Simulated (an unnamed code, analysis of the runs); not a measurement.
# From contact to tunnelling in a linear Ag chain, part 3 of 4

Aim: how does the conductance of a linear Ag chain fall as one bond is opened?

unnamed code; DFT PBE, plane waves, PAW; relaxation of a chain's period (the session's first sound run).

So far, conductance of the junction (G₀): step 4 (the open system, stretch of the bond -0.2 Å) 0.995; step 5 (stretch of the bond 0.3 Å) 0.983. Also conductance of the lead as this run defines it (G₀): step 3 (the wire at its relaxed period) 1.000.

### Step 7. Transmission, stretch of the bond 0.7 Å

This step: DFT PBE, plane waves, PAW; transmission of a junction in a chain (unnamed code).

The bond is now opened by 0.7 Å, the other bonds kept.

The cell differs from the one that the last finished run ended in (c 32.137 → 32.537 Å).

Input file input.yaml:

```yaml
crystal:
  lattice:
    - [7.5, 0.0, 0.0]
    - [0.0, 7.5, 0.0]
    - [0.0, 0.0, 32.5372234086]
  atoms:
    - { symbol: Ag, position: [0.5, 0.5, 0.0] }
    - { symbol: Ag, position: [0.5, 0.5, 0.081540515] }
    - { symbol: Ag, position: [0.5, 0.5, 0.16308103] }
    - { symbol: Ag, position: [0.5, 0.5, 0.244621545] }
    - { symbol: Ag, position: [0.5, 0.5, 0.32616206] }
    - { symbol: Ag, position: [0.5, 0.5, 0.407702575] }
    - { symbol: Ag, position: [0.5, 0.5, 0.51075691] }
    - { symbol: Ag, position: [0.5, 0.5, 0.592297425] }
    - { symbol: Ag, position: [0.5, 0.5, 0.67383794] }
    - { symbol: Ag, position: [0.5, 0.5, 0.755378455] }
    - { symbol: Ag, position: [0.5, 0.5, 0.83691897] }
    - { symbol: Ag, position: [0.5, 0.5, 0.918459485] }
kpoints:
  mp_grid: { grid: [1, 1, 4] }
scf:
  occupations: { method: fermi_dirac, width: 0.05 }
hamiltonian:
  xc: pbe
output:
  transmission:
    e_range: [-2, 2]
    de: 0.035
    kmesh: [1, 1]
    reduced_basis: true
    leads: [[11, 0]]
  dos: { projected: true, e_range: [-4, 3] }
  write_potential: true
  write_density: true
  volumetric_format: npy
```

Command:

```bash
dft run input.yaml --threads 4 --pin off --max-ram 8192MiB --backend cpu --events-out ev --progress --plain --runs-dir out
```

Numbers of over 12 decimals in the logs are rounded to 6 here.

Output:

```text
[...]
Crystal: 12 atoms, lattice volume = 1830.219 Å³
Basis set: ecut = 420 eV, 35781 PW (Γ)
Bands: 137, of which v1, the nominal top of the filled ones, is band 114 counted from 1 (113 counted from 0)
Symmetry: 16 space group operations
[...]
k-points: 3 of 4
[...]
basis      : 497 plane waves across, 41 finite elements along
  points     : 1, standing for a mesh of 1 x 1
[...]
filled         : 7.4 meV over the level at which it is neutral
    channels       : 1.000000e0 a spin
[...]
junction   : crystal 0 to crystal 0, -0.63 to 29.26 Å
    transmission   : 8.859213e-1 a spin
[...]
conductance    : 1.2194e14 S/m² at 300 K (1.2193e14 on every other energy)
[...]
resistance     : 9.4130e-4 Ω µm² beyond half of each lead's own
[key lines of the parts left out:]
SCF converged after 8 iterations
Free energy (F): -91070.275881 eV
Fermi energy:    -2.645431 eV
```

The job ended after 27 s (4 threads of Intel Xeon Platinum 8375C at 2.90GHz (Ice Lake), shared host; peak memory 3.3 GiB).

Transmission, one spin against energy, zero at the Fermi level:

| energy (eV) | transmission, one spin |
| --- | --- |
| -2.00 | 0.391 |
| -1.90 | 0.160 |
| -1.79 | 0.0826 |
| -1.69 | 0 |
| -1.58 | 0 |
| -1.48 | 0 |
| -1.37 | 0 |
| -1.23 | 0 |
| -1.12 | 0 |
| -1.02 | 0.354 |
| -0.92 | 0.545 |
| -0.81 | 0.672 |
| -0.70 | 0.743 |
| -0.60 | 0.775 |
| -0.49 | 0.798 |
| -0.39 | 0.824 |
| -0.28 | 0.851 |
| -0.18 | 0.872 |
| -0.07 | 0.883 |
| -0.01 | 0.886 |
| 0.07 | 0.885 |
| 0.17 | 0.879 |
| 0.28 | 0.872 |
| 0.38 | 0.866 |
| 0.48 | 0.862 |
| 0.59 | 0.863 |
| 0.69 | 0.866 |
| 0.80 | 0.873 |
| 0.91 | 0.880 |
| 1.01 | 0.889 |
| 1.11 | 0.897 |
| 1.22 | 0.904 |
| 1.36 | 0.912 |
| 1.47 | 0.917 |
| 1.57 | 0.922 |
| 1.68 | 0.926 |
| 1.78 | 0.930 |
| 1.89 | 0.935 |
| 1.99 | 0.940 |

The conductance is 0.885 G₀, with 1 channel a spin open in the lead. The conductance is 0.90 times that of the last run that gave one. The lead's Hamiltonian steps by 2.4 meV, which the program lets pass, though it counts in the error estimate.

### Step 8. Transmission, stretch of the bond 1.2 Å

The bond is now opened by 1.2 Å, the other bonds kept.

The cell differs from the one that the last finished run ended in (c 32.537 → 33.037 Å).

input.yaml, the sections that differ from step 7:

```yaml
crystal:
  lattice:
    - [7.5, 0.0, 0.0]
    - [0.0, 7.5, 0.0]
    - [0.0, 0.0, 33.0372234086]
  atoms:
    - { symbol: Ag, position: [0.5, 0.5, 0.0] }
    - { symbol: Ag, position: [0.5, 0.5, 0.080306445] }
    - { symbol: Ag, position: [0.5, 0.5, 0.160612889] }
    - { symbol: Ag, position: [0.5, 0.5, 0.240919334] }
    - { symbol: Ag, position: [0.5, 0.5, 0.321225778] }
    - { symbol: Ag, position: [0.5, 0.5, 0.401532223] }
    - { symbol: Ag, position: [0.5, 0.5, 0.518161333] }
    - { symbol: Ag, position: [0.5, 0.5, 0.598467777] }
    - { symbol: Ag, position: [0.5, 0.5, 0.678774222] }
    - { symbol: Ag, position: [0.5, 0.5, 0.759080666] }
    - { symbol: Ag, position: [0.5, 0.5, 0.839387111] }
    - { symbol: Ag, position: [0.5, 0.5, 0.919693555] }
# kpoints, scf, hamiltonian, output: as in step 7
```

Output:

```text
[...]
Crystal: 12 atoms, lattice volume = 1858.344 Å³
Basis set: ecut = 420 eV, 36359 PW (Γ)
Bands: 137, of which v1, the nominal top of the filled ones, is band 114 counted from 1 (113 counted from 0)
Symmetry: 16 space group operations
[...]
k-points: 3 of 4
[...]
basis      : 497 plane waves across, 42 finite elements along
  points     : 1, standing for a mesh of 1 x 1
[...]
filled         : 13.3 meV over the level at which it is neutral
    channels       : 1.000000e0 a spin
[...]
junction   : crystal 0 to crystal 0, -0.63 to 29.76 Å
    transmission   : 6.359478e-1 a spin
[...]
conductance    : 8.7384e13 S/m² at 300 K (8.7370e13 on every other energy)
[...]
resistance     : 4.1841e-3 Ω µm² beyond half of each lead's own
[key lines of the parts left out:]
SCF converged after 8 iterations
Free energy (F): -91070.071332 eV
Fermi energy:    -2.657966 eV
```

Elapsed: 27 s, on 4 threads; peak memory 3.4 GiB; 99 s of CPU time.

The conductance is 0.634 G₀, with 1 channel a spin open in the lead. The conductance is 0.72 times that of the last run that gave one. The lead's Hamiltonian steps by 3.5 meV, which the program lets pass, though it counts in the error estimate.

### Step 9. Transmission between the leads, stretch of the bond 1.8 Å

The bond is now opened by 1.8 Å, the other bonds kept.

The cell differs from the one that the last finished run ended in (c 33.037 → 33.637 Å).

Input file input.yaml:

```yaml
crystal:
  lattice:
    - [7.5, 0.0, 0.0]
    - [0.0, 7.5, 0.0]
    - [0.0, 0.0, 33.6372234086]
  atoms:
    - { symbol: Ag, position: [0.5, 0.5, 0.0] }
    - { symbol: Ag, position: [0.5, 0.5, 0.078873988] }
    - { symbol: Ag, position: [0.5, 0.5, 0.157747976] }
    - { symbol: Ag, position: [0.5, 0.5, 0.236621964] }
    - { symbol: Ag, position: [0.5, 0.5, 0.315495951] }
    - { symbol: Ag, position: [0.5, 0.5, 0.394369939] }
    - { symbol: Ag, position: [0.5, 0.5, 0.526756073] }
    - { symbol: Ag, position: [0.5, 0.5, 0.605630061] }
    - { symbol: Ag, position: [0.5, 0.5, 0.684504049] }
    - { symbol: Ag, position: [0.5, 0.5, 0.763378036] }
    - { symbol: Ag, position: [0.5, 0.5, 0.842252024] }
    - { symbol: Ag, position: [0.5, 0.5, 0.921126012] }
kpoints:
  mp_grid: { grid: [1, 1, 4] }
scf:
  occupations: { method: fermi_dirac, width: 0.05 }
hamiltonian:
  xc: pbe
output:
  transmission:
    e_range: [-2, 2]
    de: 0.035
    kmesh: [1, 1]
    reduced_basis: true
    leads: [[11, 0]]
  dos: { projected: true, e_range: [-4, 3] }
  write_potential: true
  write_density: true
  volumetric_format: npy
  elf: true
```

Output:

```text
[...]
Crystal: 12 atoms, lattice volume = 1892.094 Å³
Basis set: ecut = 420 eV, 37049 PW (Γ)
Bands: 137, of which v1, the nominal top of the filled ones, is band 114 counted from 1 (113 counted from 0)
Symmetry: 16 space group operations
[...]
k-points: 3 of 4
[...]
basis      : 497 plane waves across, 43 finite elements along
  points     : 1, standing for a mesh of 1 x 1
[...]
filled         : 19.4 meV over the level at which it is neutral
    channels       : 1.000000e0 a spin
[...]
junction   : crystal 0 to crystal 0, -0.63 to 30.36 Å
    transmission   : 3.029630e-1 a spin
[...]
conductance    : 4.1552e13 S/m² at 300 K (4.1541e13 on every other energy)
[...]
resistance     : 1.6806e-2 Ω µm² beyond half of each lead's own
[key lines of the parts left out:]
SCF converged after 8 iterations
Free energy (F): -91069.957553 eV
Fermi energy:    -2.672726 eV
```

Run time: 32 s. Hardware: 4 threads; peak memory 3.4 GiB; 1.9 min of CPU time.

The conductance is 0.302 G₀, with 1 channel a spin open in the lead. The conductance is 0.48 times that of the last run that gave one. The lead's Hamiltonian steps by 4.3 meV, which the program lets pass, though it counts in the error estimate.

### Step 10. Landauer integrals

This step: Landauer integrals over the computed T(E), interpolated linearly between its energies (analysis of the runs above).

This step gave:

| Item | Value |
| --- | --- |
| conductance at 300 K, interpolated from T(E) | 0.3015 G₀ |
| thermopower at 300 K | -0.4605 μV/K |
| Lorenz number over L0 | 0.9856 |

T(E) held rigid; rough near sharp steps of T(E). Conductance at 300 K against shift of the leads' level:

shift of the leads' level (eV), log10 conductance at 300 K (G₀) and a bar from the least value:
```
    -1.15       -2.6 
    -1.05       -1.6 ##############
    -1.00       -1.3 #################
    -0.90       -1.1 #####################
    -0.85       -1.0 ######################
    -0.75       -0.8 #######################
    -0.70       -0.8 ########################
    -0.60       -0.8 #########################
    -0.55       -0.7 #########################
    -0.45       -0.7 #########################
    -0.40       -0.7 ##########################
    -0.30       -0.6 ##########################
    -0.25       -0.6 ###########################
    -0.15       -0.5 ###########################
    -0.10       -0.5 ############################
     0.00       -0.5 ############################
     0.05       -0.5 ############################
     0.15       -0.5 ############################
     0.20       -0.5 ###########################
     0.30       -0.6 ###########################
     0.35       -0.6 ###########################
     0.45       -0.6 ###########################
     0.50       -0.6 ###########################
     0.60       -0.6 ###########################
     0.65       -0.6 ###########################
     0.75       -0.5 ############################
     0.80       -0.5 ############################
     0.90       -0.5 ############################
     0.95       -0.5 ############################
     1.05       -0.5 ############################
     1.10       -0.5 #############################
     1.20       -0.4 #############################
     1.25       -0.4 #############################
     1.35       -0.4 #############################
     1.40       -0.4 #############################
     1.50       -0.4 ##############################
     1.55       -0.4 ##############################
     1.65       -0.3 ##############################
```

T(E) held rigid; rough near sharp steps of T(E). The thermopower at 300 K by shift of the leads' level:

shift of the leads' level (eV), thermopower at 300 K (μV/K) and a bar from the least value:
```
    -1.15       -305 
    -1.00        -58 ########################
    -0.90        -32 ###########################
    -0.75        -17 ############################
    -0.60         -6 #############################
    -0.50         -7 #############################
    -0.35        -10 #############################
    -0.20         -7 #############################
    -0.10         -4 #############################
     0.05          1 ##############################
     0.20          3 ##############################
     0.30          2 ##############################
     0.45          0 ##############################
     0.60         -2 ##############################
     0.70         -3 #############################
     0.85         -4 #############################
     1.00         -4 #############################
     1.10         -4 #############################
     1.25         -3 #############################
     1.40         -3 #############################
     1.50         -3 #############################
     1.65         -3 #############################
```

The two levels move by half the bias each and T(E) is held rigid. Table of current from the zero-bias T(E) by bias:

| bias (V) | current from the zero-bias T(E) (μA) |
| --- | --- |
| 0.000 | 0 |
| 0.100 | 2.33 |
| 0.200 | 4.64 |
| 0.300 | 6.91 |
| 0.400 | 9.11 |
| 0.500 | 11.2 |
| 0.600 | 13.3 |
| 0.700 | 15.3 |
| 0.800 | 17.2 |
| 0.900 | 19.0 |
| 1.000 | 20.8 |
| 1.100 | 22.6 |
| 1.200 | 24.3 |
| 1.300 | 26.1 |
| 1.400 | 27.8 |
| 1.500 | 29.5 |
| 1.600 | 31.2 |
| 1.700 | 32.8 |
| 1.800 | 34.3 |
| 1.900 | 35.9 |
| 2.000 | 37.4 |

The thermopower is -0.461 μV/K. The Lorenz ratio is 0.99, where the Wiedemann-Franz law gives 1. Moving the level by up to 0.1 eV either way gives -3.9 to 1.8 μV/K.

### Step 11. Transmission, stretch of the bond 2.5 Å

This step: DFT PBE, plane waves, PAW; transmission of a junction in a chain (unnamed code).

The bond is now opened by 2.5 Å, the other bonds kept.

The cell differs from the one that the last finished run ended in (c 33.637 → 34.337 Å).

Input file input.yaml:

```yaml
crystal:
  lattice:
    - [7.5, 0.0, 0.0]
    - [0.0, 7.5, 0.0]
    - [0.0, 0.0, 34.3372234086]
  atoms:
    - { symbol: Ag, position: [0.5, 0.5, 0.0] }
    - { symbol: Ag, position: [0.5, 0.5, 0.07726606] }
    - { symbol: Ag, position: [0.5, 0.5, 0.154532119] }
    - { symbol: Ag, position: [0.5, 0.5, 0.231798179] }
    - { symbol: Ag, position: [0.5, 0.5, 0.309064238] }
    - { symbol: Ag, position: [0.5, 0.5, 0.386330298] }
    - { symbol: Ag, position: [0.5, 0.5, 0.536403642] }
    - { symbol: Ag, position: [0.5, 0.5, 0.613669702] }
    - { symbol: Ag, position: [0.5, 0.5, 0.690935762] }
    - { symbol: Ag, position: [0.5, 0.5, 0.768201821] }
    - { symbol: Ag, position: [0.5, 0.5, 0.845467881] }
    - { symbol: Ag, position: [0.5, 0.5, 0.92273394] }
kpoints:
  mp_grid: { grid: [1, 1, 4] }
scf:
  occupations: { method: fermi_dirac, width: 0.05 }
hamiltonian:
  xc: pbe
output:
  transmission:
    e_range: [-2, 2]
    de: 0.035
    kmesh: [1, 1]
    reduced_basis: true
    leads: [[11, 0]]
  dos: { projected: true, e_range: [-4, 3] }
  write_potential: true
  write_density: true
  volumetric_format: npy
```

Output:

```text
[...]
Crystal: 12 atoms, lattice volume = 1931.469 Å³
Basis set: ecut = 420 eV, 37723 PW (Γ)
Bands: 137, of which v1, the nominal top of the filled ones, is band 114 counted from 1 (113 counted from 0)
Symmetry: 16 space group operations
[...]
k-points: 3 of 4
[...]
basis      : 497 plane waves across, 43 finite elements along
  points     : 1, standing for a mesh of 1 x 1
[...]
filled         : 23.5 meV over the level at which it is neutral
    channels       : 1.000000e0 a spin
[...]
junction   : crystal 0 to crystal 0, -0.63 to 31.06 Å
    transmission   : 9.072258e-2 a spin
[...]
conductance    : 1.2436e13 S/m² at 300 K (1.2433e13 on every other energy)
[...]
resistance     : 7.3151e-2 Ω µm² beyond half of each lead's own
[key lines of the parts left out:]
SCF converged after 8 iterations
Free energy (F): -91069.914372 eV
Fermi energy:    -2.695590 eV
```

Wall time 30 s (4 threads); peak memory 3.5 GiB.

The conductance is 0.0903 G₀, with 1 channel a spin open in the lead. The conductance is 0.30 times that of the last run that gave one. The lead's Hamiltonian steps by 4.5 meV, which the program lets pass, though it counts in the error estimate.

### Step 12. Transmission between the leads, stretch of the bond 3.3 Å

The bond is now opened by 3.3 Å, the other bonds kept.

The cell differs from the one that the last finished run ended in (c 34.337 → 35.137 Å).

input.yaml, the sections that differ from step 11:

```yaml
crystal:
  lattice:
    - [7.5, 0.0, 0.0]
    - [0.0, 7.5, 0.0]
    - [0.0, 0.0, 35.1372234086]
  atoms:
    - { symbol: Ag, position: [0.5, 0.5, 0.0] }
    - { symbol: Ag, position: [0.5, 0.5, 0.075506875] }
    - { symbol: Ag, position: [0.5, 0.5, 0.151013751] }
    - { symbol: Ag, position: [0.5, 0.5, 0.226520626] }
    - { symbol: Ag, position: [0.5, 0.5, 0.302027502] }
    - { symbol: Ag, position: [0.5, 0.5, 0.377534377] }
    - { symbol: Ag, position: [0.5, 0.5, 0.546958747] }
    - { symbol: Ag, position: [0.5, 0.5, 0.622465623] }
    - { symbol: Ag, position: [0.5, 0.5, 0.697972498] }
    - { symbol: Ag, position: [0.5, 0.5, 0.773479374] }
    - { symbol: Ag, position: [0.5, 0.5, 0.848986249] }
    - { symbol: Ag, position: [0.5, 0.5, 0.924493125] }
# kpoints, scf, hamiltonian, output: as in step 11
```

Output:

```text
[...]
Crystal: 12 atoms, lattice volume = 1976.469 Å³
Basis set: ecut = 420 eV, 38669 PW (Γ)
Bands: 137, of which v1, the nominal top of the filled ones, is band 114 counted from 1 (113 counted from 0)
Symmetry: 16 space group operations
[...]
k-points: 3 of 4
[...]
basis      : 497 plane waves across, 44 finite elements along
  points     : 1, standing for a mesh of 1 x 1
[...]
filled         : 25.1 meV over the level at which it is neutral
    channels       : 1.000000e0 a spin
[...]
junction   : crystal 0 to crystal 0, -0.63 to 31.86 Å
    transmission   : 1.880819e-2 a spin
[...]
conductance    : 2.5801e12 S/m² at 300 K (2.5796e12 on every other energy)
[...]
resistance     : 3.8033e-1 Ω µm² beyond half of each lead's own
[key lines of the parts left out:]
SCF converged after 9 iterations
Free energy (F): -91069.902406 eV
Fermi energy:    -2.728023 eV
```

Wall time 35 s (4 threads); peak memory 3.5 GiB; 2.1 min of CPU time.

Table of transmission, one spin by energy, zero at the Fermi level:

| energy (eV) | transmission, one spin |
| --- | --- |
| -2.00 | 4.3e-5 |
| -1.90 | 1.5e-5 |
| -1.79 | 5.7e-6 |
| -1.69 | 0 |
| -1.58 | 0 |
| -1.48 | 0 |
| -1.37 | 0 |
| -1.23 | 0 |
| -1.12 | 0 |
| -1.02 | 0.00178 |
| -0.92 | 0.00317 |
| -0.81 | 0.00511 |
| -0.70 | 0.00698 |
| -0.60 | 0.00801 |
| -0.49 | 0.00900 |
| -0.39 | 0.0107 |
| -0.28 | 0.0132 |
| -0.18 | 0.0159 |
| -0.07 | 0.0181 |
| -0.01 | 0.0188 |
| 0.07 | 0.0191 |
| 0.17 | 0.0188 |
| 0.28 | 0.0185 |
| 0.38 | 0.0185 |
| 0.48 | 0.0190 |
| 0.59 | 0.0202 |
| 0.69 | 0.0220 |
| 0.80 | 0.0245 |
| 0.91 | 0.0276 |
| 1.01 | 0.0313 |
| 1.11 | 0.0355 |
| 1.22 | 0.0400 |
| 1.36 | 0.0467 |
| 1.47 | 0.0521 |
| 1.57 | 0.0581 |
| 1.68 | 0.0649 |
| 1.78 | 0.0728 |
| 1.89 | 0.0821 |
| 1.99 | 0.0934 |

The conductance is 0.0187 G₀, with 1 channel a spin open in the lead. The conductance is 0.21 times that of the last run that gave one. The lead's Hamiltonian steps by 4.6 meV, which the program lets pass, though it counts in the error estimate.

### Step 13. Transmission, stretch of the bond 4.2 Å

The bond is now opened by 4.2 Å, the other bonds kept.

The cell differs from the one that the last finished run ended in (c 35.137 → 36.037 Å).

input.yaml, the sections that differ from step 12:

```yaml
crystal:
  lattice:
    - [7.5, 0.0, 0.0]
    - [0.0, 7.5, 0.0]
    - [0.0, 0.0, 36.0372234086]
  atoms:
    - { symbol: Ag, position: [0.5, 0.5, 0.0] }
    - { symbol: Ag, position: [0.5, 0.5, 0.073621153] }
    - { symbol: Ag, position: [0.5, 0.5, 0.147242307] }
    - { symbol: Ag, position: [0.5, 0.5, 0.22086346] }
    - { symbol: Ag, position: [0.5, 0.5, 0.294484613] }
    - { symbol: Ag, position: [0.5, 0.5, 0.368105767] }
    - { symbol: Ag, position: [0.5, 0.5, 0.55827308] }
    - { symbol: Ag, position: [0.5, 0.5, 0.631894233] }
    - { symbol: Ag, position: [0.5, 0.5, 0.705515387] }
    - { symbol: Ag, position: [0.5, 0.5, 0.77913654] }
    - { symbol: Ag, position: [0.5, 0.5, 0.852757693] }
    - { symbol: Ag, position: [0.5, 0.5, 0.926378847] }
# kpoints, scf, hamiltonian, output: as in step 12
```

Output:

```text
[...]
Crystal: 12 atoms, lattice volume = 2027.094 Å³
Basis set: ecut = 420 eV, 39657 PW (Γ)
Bands: 137, of which v1, the nominal top of the filled ones, is band 114 counted from 1 (113 counted from 0)
Symmetry: 16 space group operations
[...]
k-points: 3 of 4
[...]
basis      : 497 plane waves across, 46 finite elements along
  points     : 1, standing for a mesh of 1 x 1
[...]
filled         : 25.5 meV over the level at which it is neutral
    channels       : 1.000000e0 a spin
[...]
junction   : crystal 0 to crystal 0, -0.63 to 32.76 Å
    transmission   : 2.893840e-3 a spin
[...]
conductance    : 3.9749e11 S/m² at 300 K (3.9749e11 on every other energy)
[...]
resistance     : 2.5085e0 Ω µm² beyond half of each lead's own
[key lines of the parts left out:]
SCF converged after 9 iterations
Free energy (F): -91069.899647 eV
Fermi energy:    -2.767229 eV
```

It took 32 s on 4 threads; peak memory 3.6 GiB.

The conductance is 0.00289 G₀, with 1 channel a spin open in the lead. The conductance is 0.15 times that of the last run that gave one. The lead's Hamiltonian steps by 4.6 meV, which the program lets pass, though it counts in the error estimate.

(Continued in part 4 of 4.)

[Logs are printed without paths, hosts, clocks, repeated set-up lines and the standing remarks that a program may print on its own settings, such as how far it seeks lower states.]

[Hosts, paths, dates, database ids (printed as entryN), source tags and the programs' standing remarks are cut or masked in the printed files.]
